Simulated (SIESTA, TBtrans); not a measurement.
## Green-function transport: methylbenzenedithiolate between adatoms on two Al(111) faces, 3 x 3 cell

Aim: how much does the transmission of methylbenzenedithiolate between adatoms on two Al(111) faces, 3 x 3 cell hang on the level of theory, and what does each level cost? The current runs along the third cell vector; the first and last atoms are layers of the leads.

Main program and level: SIESTA 5.4.2 and TBtrans 5.4.2; PBE, numerical atomic orbitals (DZP), PseudoDojo norm-conserving files converted to PSML; other levels are named step by step, in the first sound run; inputs show where later runs differ.

**1. Starting point**

The cell holds 89 atoms: 74 Al, 2 S, 7 C and 6 H. Cell: a = 8.570 Å, b = 8.570 Å, c = 29.609 Å, α = 90.0°, β = 90.0°, γ = 60.0°. Regions: left electrode layer, 27 atoms (27 Al); scattering region, 35 atoms (20 Al, 2 S, 7 C and 6 H); right electrode layer, 27 atoms (27 Al). The structure's axis is c.

As a file:

```xyz
89
Lattice="8.5701 0.0000 0.0000 4.2851 7.4220 0.0000 0.0000 0.0000 29.6094" Properties=species:S:1:pos:R:3 pbc="T T T"
Al    0.0000    0.0000    1.1662
Al    1.4284    2.4740    1.1662
Al    2.8567    4.9480    1.1662
Al    2.8567    0.0000    1.1662
Al    4.2851    2.4740    1.1662
Al    5.7134    4.9480    1.1662
Al    5.7134    0.0000    1.1662
Al    7.1418    2.4740    1.1662
Al    8.5701    4.9480    1.1662
Al    1.4284    0.8247    3.4987
Al    2.8567    3.2986    3.4987
Al    4.2851    5.7726    3.4987
Al    4.2851    0.8247    3.4987
Al    5.7134    3.2986    3.4987
Al    7.1418    5.7726    3.4987
Al    7.1418    0.8247    3.4987
Al    8.5701    3.2986    3.4987
Al    9.9985    5.7726    3.4987
Al    2.8567    1.6493    5.8312
Al    4.2851    4.1233    5.8312
Al    5.7134    6.5973    5.8312
Al    5.7134    1.6493    5.8312
Al    7.1418    4.1233    5.8312
Al    8.5701    6.5973    5.8312
Al    8.5701    1.6493    5.8312
Al    9.9985    4.1233    5.8312
Al   11.4268    6.5973    5.8312
Al    4.2851    2.4740    7.9305
S     5.9962    2.2622    9.2969
C     5.9872    2.1941   11.0744
H     4.1422    1.0750   11.2176
H     7.8432    3.2663   11.2611
C     4.9574    1.5497   11.7577
C     7.0338    2.7736   11.7976
C     4.9683    1.4974   13.1539
C     7.0592    2.7293   13.2043
H     8.9253    3.8202   13.2319
H     4.1575    0.9816   13.6640
C     6.0087    2.0872   13.8848
C     8.2121    3.3688   13.9301
H     8.7581    2.6217   14.5149
H     7.8546    4.1661   14.5896
S     5.9511    1.9734   15.6673
Al    4.2851    2.4740   17.0140
Al    1.4284    0.8247   19.1132
Al    2.8567    3.2986   19.1132
Al    4.2851    5.7726   19.1132
Al    4.2851    0.8247   19.1132
Al    5.7134    3.2986   19.1132
Al    7.1418    5.7726   19.1132
Al    7.1418    0.8247   19.1132
Al    8.5701    3.2986   19.1132
Al    9.9985    5.7726   19.1132
Al    2.8567    1.6493   21.4457
Al    4.2851    4.1233   21.4457
Al    5.7134    6.5973   21.4457
Al    5.7134    1.6493   21.4457
Al    7.1418    4.1233   21.4457
Al    8.5701    6.5973   21.4457
Al    8.5701    1.6493   21.4457
Al    9.9985    4.1233   21.4457
Al   11.4268    6.5973   21.4457
Al    0.0000    0.0000   23.7782
Al    1.4284    2.4740   23.7782
Al    2.8567    4.9480   23.7782
Al    2.8567    0.0000   23.7782
Al    4.2851    2.4740   23.7782
Al    5.7134    4.9480   23.7782
Al    5.7134    0.0000   23.7782
Al    7.1418    2.4740   23.7782
Al    8.5701    4.9480   23.7782
Al    1.4284    0.8247   26.1107
Al    2.8567    3.2986   26.1107
Al    4.2851    5.7726   26.1107
Al    4.2851    0.8247   26.1107
Al    5.7134    3.2986   26.1107
Al    7.1418    5.7726   26.1107
Al    7.1418    0.8247   26.1107
Al    8.5701    3.2986   26.1107
Al    9.9985    5.7726   26.1107
Al    2.8567    1.6493   28.4432
Al    4.2851    4.1233   28.4432
Al    5.7134    6.5973   28.4432
Al    5.7134    1.6493   28.4432
Al    7.1418    4.1233   28.4432
Al    8.5701    6.5973   28.4432
Al    8.5701    1.6493   28.4432
Al    9.9985    4.1233   28.4432
Al   11.4268    6.5973   28.4432
```

**2. The electrode**

First the electrode alone: a periodic run of one principal layer, saved for the self-energies. Its Fermi level is the reference for all that follows.

ELEC.fdf

```
SystemLabel ELEC
NumberOfAtoms 27
NumberOfSpecies 4
%block ChemicalSpeciesLabel
  1 13 Al
  2 16 S
  3 6 C
  4 1 H
%endblock ChemicalSpeciesLabel
LatticeConstant 1.0 Ang
%block LatticeVectors
  8.570134 0.000000 0.000000
  4.285067 7.421954 0.000000
  0.000000 0.000000 6.997485
%endblock LatticeVectors
AtomicCoordinatesFormat Ang
%block AtomicCoordinatesAndAtomicSpecies
  0.000000 0.000000 1.166248 1
  1.428356 2.473985 1.166248 1
  2.856711 4.947969 1.166248 1
  2.856711 0.000000 1.166248 1
  4.285067 2.473985 1.166248 1
  5.713423 4.947969 1.166248 1
  5.713423 0.000000 1.166248 1
  7.141778 2.473985 1.166248 1
  8.570134 4.947969 1.166248 1
  1.428356 0.824662 3.498743 1
  2.856711 3.298646 3.498743 1
  4.285067 5.772631 3.498743 1
  4.285067 0.824662 3.498743 1
  5.713423 3.298646 3.498743 1
  7.141778 5.772631 3.498743 1
  7.141778 0.824662 3.498743 1
  8.570134 3.298646 3.498743 1
  9.998490 5.772631 3.498743 1
  2.856711 1.649323 5.831238 1
  4.285067 4.123308 5.831238 1
  5.713423 6.597292 5.831238 1
  5.713423 1.649323 5.831238 1
  7.141778 4.123308 5.831238 1
  8.570134 6.597292 5.831238 1
  8.570134 1.649323 5.831238 1
  9.998490 4.123308 5.831238 1
  11.426846 6.597292 5.831238 1
%endblock AtomicCoordinatesAndAtomicSpecies
XC.Functional GGA
XC.Authors PBE
PAO.BasisSize DZP
PAO.EnergyShift 0.01 Ry
PAO.SplitNorm 0.15
Mesh.Cutoff 250 Ry
ElectronicTemperature 300 K
Spin non-polarized
MaxSCFIterations 200
SCF.MustConverge true
SCF.DM.Tolerance 0.0001
SCF.H.Tolerance 0.001 eV
SCF.Mixer.Method Pulay
SCF.Mixer.Weight 0.05
SCF.Mixer.History 10
WriteMullikenPop 1
%block kgrid.MonkhorstPack
  4 0 0 0.0
  0 4 0 0.0
  0 0 14 0.0
%endblock kgrid.MonkhorstPack
Diag.ParallelOverK true
TS.HS.Save true
TS.DE.Save true
```

Launch:

```
$ OMP_NUM_THREADS=1 mpirun -n 4 siesta ELEC.fdf > dzp.lead.out
```

The program printed:

```text
[set-up: chosen lines alone; mixer, timer, moment and ruler lines and repeats of a warning are left out throughout]
                           *  WELCOME TO SIESTA  *
reinit: Reading from file ELEC.fdf
reinit: System Label: ELEC
%block PAO.Basis                 # Define Basis set
# WARNING: This information might be incomplete!
Al                    2                    # Species label, number of l-shells
 n=3   0   2                         # n, l, Nzeta
   6.130      4.449
   1.000      1.000
 n=3   1   2 P   1                   # n, l, Nzeta, Polarization, NzetaPol
   7.969      5.883
   1.000      1.000
S                     2                    # Species label, number of l-shells
 n=3   0   2                         # n, l, Nzeta
   4.449      3.085
   1.000      1.000
 n=3   1   2 P   1                   # n, l, Nzeta, Polarization, NzetaPol
   5.501      3.851
   1.000      1.000
C                     2                    # Species label, number of l-shells
 n=2   0   2                         # n, l, Nzeta
   4.484      3.048
   1.000      1.000
 n=2   1   2 P   1                   # n, l, Nzeta, Polarization, NzetaPol
   5.436      3.692
   1.000      1.000
H                     1                    # Species label, number of l-shells
 n=1   0   2 P   1                   # n, l, Nzeta, Polarization, NzetaPol
   5.233      3.529
   1.000      1.000
%endblock PAO.Basis
siesta: System type = bulk
initatomlists: Number of atoms, orbitals, and projectors:     27   351   486
redata: Spin configuration                          = none
redata: Mesh Cutoff                                 =   250.0000 Ry
redata: Max. number of SCF Iter                     =      200
Total number of electrons:    81.000000
siesta: k-grid: Number of k-points = 124
Attempting to read DM from file... Failed...
InitMesh: MESH = 72 x 72 x 72 = 373248
InitMesh: Mesh cutoff (required, used) =   250.000   260.094 Ry
[...]
iscf     Eharris(eV)        E_KS(eV)     FreeEng(eV)     dDmax    Ef(eV) dHmax(eV)
   scf:    1    -1623.557224    -1700.601497    -1700.622582  1.646963 -4.659080  0.067453
   scf:    2    -1700.607585    -1700.604543    -1700.625588  0.001815 -4.660932  0.063900
   scf:    3    -1700.657862    -1700.631832    -1700.652139  0.031137 -4.695074  0.000674
   scf:    4    -1700.631819    -1700.631825    -1700.652141  0.000165 -4.694970  0.000379
   scf:    5    -1700.631820    -1700.631823    -1700.652142  0.000047 -4.695110  0.000053
SCF Convergence by DM+H criterion
max |DM_out - DM_in|         :     0.0000470320
max |H_out - H_in|      (eV) :     0.0000531692
SCF cycle converged after 5 iterations
[...]
siesta: E_KS(eV) =            -1700.6318
[...]
Max    0.000020    constrained
[...]
siesta: Final energy (eV):
siesta:  Band Struct. =    -738.589939
siesta:       Kinetic =     623.698105
siesta:       Hartree =       2.572968
siesta:         Edftu =       0.000000
siesta:       Eso     =       0.000000
siesta:    Ext. field =       0.000000
siesta:         Exch. =    -678.905535
siesta:         Corr. =    -116.845313
siesta:     Bulk bias =       0.000000
siesta:   Exch.-corr. =    -795.750847
siesta:  Ion-electron =    -570.476854
siesta:       Ion-ion =    -960.675194
siesta:       Ekinion =       0.000000
siesta: D3 dispersion =       0.000000
siesta:         Total =   -1700.631823
siesta:         Fermi =      -4.695110
[...]
WARNING: BASIS_ENTHALPY and BASIS_HARRIS_ENTHALPY files are deprecated. They will be removed in future releases.
[...]
Mulliken Atomic Populations:
Atom #   charge [q] valence [e]  Species
     1     0.000001    2.999999  Al
     2    -0.000001    3.000001  Al
     3    -0.000001    3.000001  Al
     4     0.000002    2.999998  Al
     5    -0.000000    3.000000  Al
     6    -0.000001    3.000001  Al
     7     0.000002    2.999998  Al
     8    -0.000001    3.000001  Al
     9     0.000000    3.000000  Al
    10     0.000000    3.000000  Al
    11    -0.000001    3.000001  Al
    12     0.000000    3.000000  Al
    13     0.000001    2.999999  Al
    14    -0.000001    3.000001  Al
    15     0.000000    3.000000  Al
    16     0.000001    2.999999  Al
    17    -0.000001    3.000001  Al
    18     0.000001    2.999999  Al
    19     0.000000    3.000000  Al
    20    -0.000002    3.000002  Al
    21    -0.000000    3.000000  Al
    22     0.000000    3.000000  Al
    23    -0.000001    3.000001  Al
    24     0.000002    2.999998  Al
    25     0.000000    3.000000  Al
    26    -0.000001    3.000001  Al
    27     0.000000    3.000000  Al
--------------------
 Total    -0.000000
[...]
Job completed
Job completed
```

Wall time 70 s (4 MPI ranks of Arm Neoverse V1, shared host); peak memory 1.5 GiB.

Numbers from this step:

```yaml
free_energy: -1700.6521 eV
fermi_energy: -4.695 eV
orbitals: 351
largest_coupling_past_the_next_principal_layer: 1.08e-7 eV
```

SIESTA lists orbital radii in bohr. The longest on the lead's atoms, 7.97 bohr, is 4.22 Å, so two such orbitals overlap up to 8.43 Å; the nearest atoms of layers two apart are 9.47 Å apart. The projectors of the pseudopotentials let the Hamiltonian reach a little farther than the overlap.

A principal layer may touch only the next one. The stored Hamiltonian's elements past the next layer are 1.1e-7 eV at most, small enough to leave out.

**3. The junction at zero bias, case PBE, DZP**

This step: PBE, numerical atomic orbitals (DZP), PseudoDojo norm-conserving files converted to PSML; periodic run of the junction (SIESTA 5.4.2).

The junction runs as a periodic cell, and its Hamiltonian is saved for the transmission.

DEV.fdf

```
SystemLabel DEV
NumberOfAtoms 89
NumberOfSpecies 4
%block ChemicalSpeciesLabel
  1 13 Al
  2 16 S
  3 6 C
  4 1 H
%endblock ChemicalSpeciesLabel
LatticeConstant 1.0 Ang
%block LatticeVectors
  8.570134 0.000000 0.000000
  4.285067 7.421954 0.000000
  0.000000 0.000000 29.609439
%endblock LatticeVectors
AtomicCoordinatesFormat Ang
%block AtomicCoordinatesAndAtomicSpecies
  0.000000 0.000000 1.166248 1
  1.428356 2.473985 1.166248 1
  2.856711 4.947969 1.166248 1
  2.856711 0.000000 1.166248 1
  4.285067 2.473985 1.166248 1
  5.713423 4.947969 1.166248 1
  5.713423 0.000000 1.166248 1
  7.141778 2.473985 1.166248 1
  8.570134 4.947969 1.166248 1
  1.428356 0.824662 3.498743 1
  2.856711 3.298646 3.498743 1
  4.285067 5.772631 3.498743 1
  4.285067 0.824662 3.498743 1
  5.713423 3.298646 3.498743 1
  7.141778 5.772631 3.498743 1
  7.141778 0.824662 3.498743 1
  8.570134 3.298646 3.498743 1
  9.998490 5.772631 3.498743 1
  2.856711 1.649323 5.831238 1
  4.285067 4.123308 5.831238 1
  5.713423 6.597292 5.831238 1
  5.713423 1.649323 5.831238 1
  7.141778 4.123308 5.831238 1
  8.570134 6.597292 5.831238 1
  8.570134 1.649323 5.831238 1
  9.998490 4.123308 5.831238 1
  11.426846 6.597292 5.831238 1
  4.285067 2.473985 7.930483 1
  5.996181 2.262219 9.296906 2
  5.987174 2.194139 11.074385 3
  4.142154 1.075043 11.217610 4
  7.843174 3.266290 11.261101 4
  4.957372 1.549653 11.757735 3
  7.033769 2.773576 11.797599 3
  4.968275 1.497414 13.153937 3
  7.059219 2.729292 13.204280 3
  8.925336 3.820197 13.231893 4
  4.157550 0.981591 13.663963 4
  6.008658 2.087224 13.884813 3
  8.212109 3.368816 13.930121 3
  8.758118 2.621657 14.514900 4
  7.854641 4.166134 14.589559 4
  5.951103 1.973372 15.667275 2
  4.285067 2.473985 17.013966 1
  1.428356 0.824662 19.113211 1
  2.856711 3.298646 19.113211 1
  4.285067 5.772631 19.113211 1
  4.285067 0.824662 19.113211 1
  5.713423 3.298646 19.113211 1
  7.141778 5.772631 19.113211 1
  7.141778 0.824662 19.113211 1
  8.570134 3.298646 19.113211 1
  9.998490 5.772631 19.113211 1
  2.856711 1.649323 21.445707 1
  4.285067 4.123308 21.445707 1
  5.713423 6.597292 21.445707 1
  5.713423 1.649323 21.445707 1
  7.141778 4.123308 21.445707 1
  8.570134 6.597292 21.445707 1
  8.570134 1.649323 21.445707 1
  9.998490 4.123308 21.445707 1
  11.426846 6.597292 21.445707 1
  0.000000 0.000000 23.778202 1
  1.428356 2.473985 23.778202 1
  2.856711 4.947969 23.778202 1
  2.856711 0.000000 23.778202 1
  4.285067 2.473985 23.778202 1
  5.713423 4.947969 23.778202 1
  5.713423 0.000000 23.778202 1
  7.141778 2.473985 23.778202 1
  8.570134 4.947969 23.778202 1
  1.428356 0.824662 26.110697 1
  2.856711 3.298646 26.110697 1
  4.285067 5.772631 26.110697 1
  4.285067 0.824662 26.110697 1
  5.713423 3.298646 26.110697 1
  7.141778 5.772631 26.110697 1
  7.141778 0.824662 26.110697 1
  8.570134 3.298646 26.110697 1
  9.998490 5.772631 26.110697 1
  2.856711 1.649323 28.443192 1
  4.285067 4.123308 28.443192 1
  5.713423 6.597292 28.443192 1
  5.713423 1.649323 28.443192 1
  7.141778 4.123308 28.443192 1
  8.570134 6.597292 28.443192 1
  8.570134 1.649323 28.443192 1
  9.998490 4.123308 28.443192 1
  11.426846 6.597292 28.443192 1
%endblock AtomicCoordinatesAndAtomicSpecies
XC.Functional GGA
XC.Authors PBE
PAO.BasisSize DZP
PAO.EnergyShift 0.01 Ry
PAO.SplitNorm 0.15
Mesh.Cutoff 250 Ry
ElectronicTemperature 300 K
Spin non-polarized
MaxSCFIterations 200
SCF.MustConverge true
SCF.DM.Tolerance 0.0001
SCF.H.Tolerance 0.001 eV
SCF.Mixer.Method Pulay
SCF.Mixer.Weight 0.05
SCF.Mixer.History 10
WriteMullikenPop 1
%block kgrid.MonkhorstPack
  4 0 0 0.0
  0 4 0 0.0
  0 0 2 0.0
%endblock kgrid.MonkhorstPack
%block TS.Elecs
  Left
  Right
%endblock TS.Elecs
%block TS.Elec.Left
  HS ELEC.TSHS
  chemical-potential Left
  semi-inf-direction -A3
  electrode-position 1
  bulk false
  Eta 0.0001 eV
  Out-of-core true
  tbt.Out-of-core false
%endblock TS.Elec.Left
%block TS.Elec.Right
  HS ELEC.TSHS
  chemical-potential Right
  semi-inf-direction +A3
  electrode-position end -1
  bulk false
  Eta 0.0001 eV
  Out-of-core true
  tbt.Out-of-core false
%endblock TS.Elec.Right
%block TS.ChemPots
  Left
  Right
%endblock TS.ChemPots
%block TS.ChemPot.Left
  mu V/2
  contour.eq
    begin
      C-Left
      T-Left
    end
%endblock TS.ChemPot.Left
%block TS.Contour.C-Left
  part circle
  from -40.0 eV + V/2 to -10 kT + V/2
  points 25
  method g-legendre
%endblock TS.Contour.C-Left
%block TS.Contour.T-Left
  part tail
  from prev to inf
  points 10
  method g-fermi
%endblock TS.Contour.T-Left
%block TS.ChemPot.Right
  mu -V/2
  contour.eq
    begin
      C-Right
      T-Right
    end
%endblock TS.ChemPot.Right
%block TS.Contour.C-Right
  part circle
  from -40.0 eV - V/2 to -10 kT - V/2
  points 25
  method g-legendre
%endblock TS.Contour.C-Right
%block TS.Contour.T-Right
  part tail
  from prev to inf
  points 10
  method g-fermi
%endblock TS.Contour.T-Right
TS.Elecs.Neglect.Principal true
TS.Contours.Eq.Pole 2.5 eV
%block TS.Contours.nEq
  neq
%endblock TS.Contours.nEq
%block TS.Contour.nEq.neq
  part line
  from -|V|/2 - 5 kT to |V|/2 + 5 kT
  delta 0.02 eV
  method mid-rule
%endblock TS.Contour.nEq.neq
SaveElectrostaticPotential true
DM.UseSaveDM true
SolutionMethod diagon
TS.HS.Save true
```

Launch:

```
$ OMP_NUM_THREADS=1 mpirun -n 4 siesta DEV.fdf > dzp.scf0.out
```

The program printed:

```text
[set-up: chosen lines alone; mixer, timer, moment and ruler lines and repeats of a warning are left out throughout]
                           *  WELCOME TO SIESTA  *
reinit: Reading from file DEV.fdf
reinit: System Label: DEV
# WARNING: This information might be incomplete!
siesta: System type = bulk
initatomlists: Number of atoms, orbitals, and projectors:     89  1109  1454
redata: Spin configuration                          = none
redata: Mesh Cutoff                                 =   250.0000 Ry
redata: Max. number of SCF Iter                     =      200
Total number of electrons:   268.000000
siesta: k-grid: Number of k-points = 23
Attempting to read DM from file... Failed...
InitMesh: MESH = 72 x 72 x 288 = 1492992
InitMesh: Mesh cutoff (required, used) =   250.000   260.094 Ry
[...]
iscf     Eharris(eV)        E_KS(eV)     FreeEng(eV)     dDmax    Ef(eV) dHmax(eV)
   scf:    1    -6269.450591    -6477.640305    -6477.705422  1.950790 -4.596165  9.174262
   scf:    2    -6421.280258    -6474.439738    -6474.513767  0.043100 -4.446412 12.965056
   scf:    3    -6490.789842    -6490.479335    -6490.539460  0.016724 -4.505626  5.550860
   scf:    4    -6491.533874    -6491.253668    -6491.311548  0.017609 -4.487534  5.769372
   scf:    5    -6491.884325    -6491.710179    -6491.767579  0.007036 -4.483970  5.176218
   scf:    6    -6493.293970    -6493.049696    -6493.109093  0.070733 -4.493782  0.658679
   scf:    7    -6492.926004    -6493.108513    -6493.168945  0.003887 -4.483828  1.183843
   scf:    8    -6493.018597    -6493.180172    -6493.241003  0.013549 -4.485234  0.717331
   scf:    9    -6493.230958    -6493.208253    -6493.268891  0.003408 -4.474742  0.594158
   scf:   10    -6493.245173    -6493.251653    -6493.313218  0.005442 -4.462863  0.183725
   scf:   11    -6493.255528    -6493.255989    -6493.317250  0.002605 -4.458988  0.069640
   scf:   12    -6493.258168    -6493.257831    -6493.319368  0.001146 -4.460649  0.067063
   scf:   13    -6493.258463    -6493.258348    -6493.319848  0.000674 -4.459082  0.040922
   scf:   14    -6493.259107    -6493.258769    -6493.320329  0.000915 -4.458785  0.012380
   scf:   15    -6493.258894    -6493.258834    -6493.320404  0.000241 -4.458619  0.008665
   scf:   16    -6493.258958    -6493.258899    -6493.320497  0.000439 -4.458351  0.004771
   scf:   17    -6493.258922    -6493.258911    -6493.320516  0.000135 -4.458287  0.004295
   scf:   18    -6493.258928    -6493.258921    -6493.320543  0.000287 -4.458108  0.003150
   scf:   19    -6493.258920    -6493.258921    -6493.320550  0.000130 -4.458057  0.002792
   scf:   20    -6493.258920    -6493.258920    -6493.320552  0.000053 -4.458051  0.002053
   scf:   21    -6493.258916    -6493.258918    -6493.320553  0.000061 -4.458034  0.001059
   scf:   22    -6493.258915    -6493.258917    -6493.320554  0.000024 -4.458015  0.000767
SCF Convergence by DM+H criterion
max |DM_out - DM_in|         :     0.0000236481
max |H_out - H_in|      (eV) :     0.0007668595
SCF cycle converged after 22 iterations
[...]
siesta: E_KS(eV) =            -6493.2589
[...]
Max    1.213091    constrained
[...]
siesta: Final energy (eV):
siesta:  Band Struct. =   -2511.222582
siesta:       Kinetic =    2759.109028
siesta:       Hartree =    8535.902931
siesta:         Edftu =       0.000000
siesta:       Eso     =       0.000000
siesta:    Ext. field =       0.000000
siesta:         Exch. =   -2430.294541
siesta:         Corr. =    -367.828660
siesta:     Bulk bias =       0.000000
siesta:   Exch.-corr. =   -2798.123201
siesta:  Ion-electron =  -19500.718758
siesta:       Ion-ion =    4510.571084
siesta:       Ekinion =       0.000000
siesta: D3 dispersion =       0.000000
siesta:         Total =   -6493.258917
siesta:         Fermi =      -4.458015
[...]
WARNING: BASIS_ENTHALPY and BASIS_HARRIS_ENTHALPY files are deprecated. They will be removed in future releases.
[...]
dhscf: Vacuum level (max, mean) =   -0.401846   -0.591911 eV
[...]
Job completed
Job completed
```

The job ended after 19 min (4 MPI ranks; peak memory 2.4 GiB).

Numbers from this step:

- free energy: -6493.3206 eV
- Fermi energy: -4.458 eV
- orbitals: 1109

This run is periodic; the leads' self-energies come in only at the next step. The largest force on an atom between the electrode layers is 1.2 eV/Å, so this geometry lies well off its minimum at this level.

(Part 1 of 2 ends here.)

[Logs are printed without paths, hosts, clocks, repeated set-up lines and the standing remarks that a program may print on its own settings, such as how far it seeks lower states.]

[Hosts, paths, dates, database ids (printed as entryN), source tags and the programs' standing remarks are cut or masked in the printed files.]

[The hand estimate by Mott's formula is printed only where it lies within 25 % of the full integral.]
